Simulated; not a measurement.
## 1T-SnF2 monolayer: gap against applied field, fitted and tested on a withheld row

System: 1T-SnF2 monolayer, 2 F and 1 Sn in the cell. Cell as run: a = 3.758, b = 3.758, c = 20.182 Å, angles 90.0, 90.0, 120.0°, 3 atoms. From the study “1T-SnF2 monolayer in a perpendicular field”.

Method: plane-wave DFT, RPBE-D3(BJ), built-in PAW; response to a field along the normal, atoms held. Semilocal functionals give gaps that are too small, and excitons are not included. The field series itself is without spin-orbit coupling. RPBE with D3(BJ) overbinds, and the relaxed cell is some per cent too small.

The smaller of the gaps on the path and on the k-mesh, counted as 0 under 0.03 eV.

Computed values, one withheld:

```tsv
applied field (V/Å)	gap (eV)
-0.25	2.4047
-0.03	2.4090
0	2.4091
0.03	2.4090
0.15	?
0.25	2.4047
```

Fit the rows given and predict the gap at applied field = 0.15 V/Å.

**Law.** A field shifts band edges to first order where they sit on different layers and to second order through mixing, so the gap is fitted as a parabola in the field. In symbols, E_g = c0 + c1 F + c2 F², with gap in eV.

**Fit.** Least squares on 5 rows gives c0 = 2.40908, c1 = 0 and c2 = -0.07001.

```tsv
applied field (V/Å)	computed	fit	computed − fit
-0.25	2.4047	2.40470	0.00000
-0.03	2.4090	2.40902	-0.00002
0	2.4091	2.40908	0.00002
0.03	2.4090	2.40902	-0.00002
0.25	2.4047	2.40470	0.00000
```

The linear term is 0 eV per V/Å and the quadratic one -0.07 eV per (V/Å)².

**Prediction.** At applied field = 0.15 V/Å the law predicts 2.40750 eV. The computed value is 2.4075 eV, within one unit of its last digit of the prediction. The row lies between fitted rows, so this is an interpolation. The miss is of the size of the rounding of the printed values.

Measured cost of this study's runs, whether or not they are used above (RPBE-D3(BJ), SnF2, 3 atoms, k-mesh 18×18×1, cutoff 420 eV), all on 2 threads of Arm Neoverse N1, shared host:

| run | runs | wall time |
| --- | --- | --- |
| SCF, bands and DOS | 2 | 57 to 76 s each |
| SCF and bands | 4 | 39 to 46 s each |

[Logs are printed without paths, hosts, clocks, repeated set-up lines and the standing remarks that a program may print on its own settings, such as how far it seeks lower states.]

[Hosts, paths, dates, database ids (printed as entryN), source tags and the programs' standing remarks are cut or masked in the printed files.]

[Maps of the electrostatic potential energy from the program leave out the sawtooth potential of an applied field or a dipole correction, so their vacuum need not be flat; planar profiles and work functions include it.]
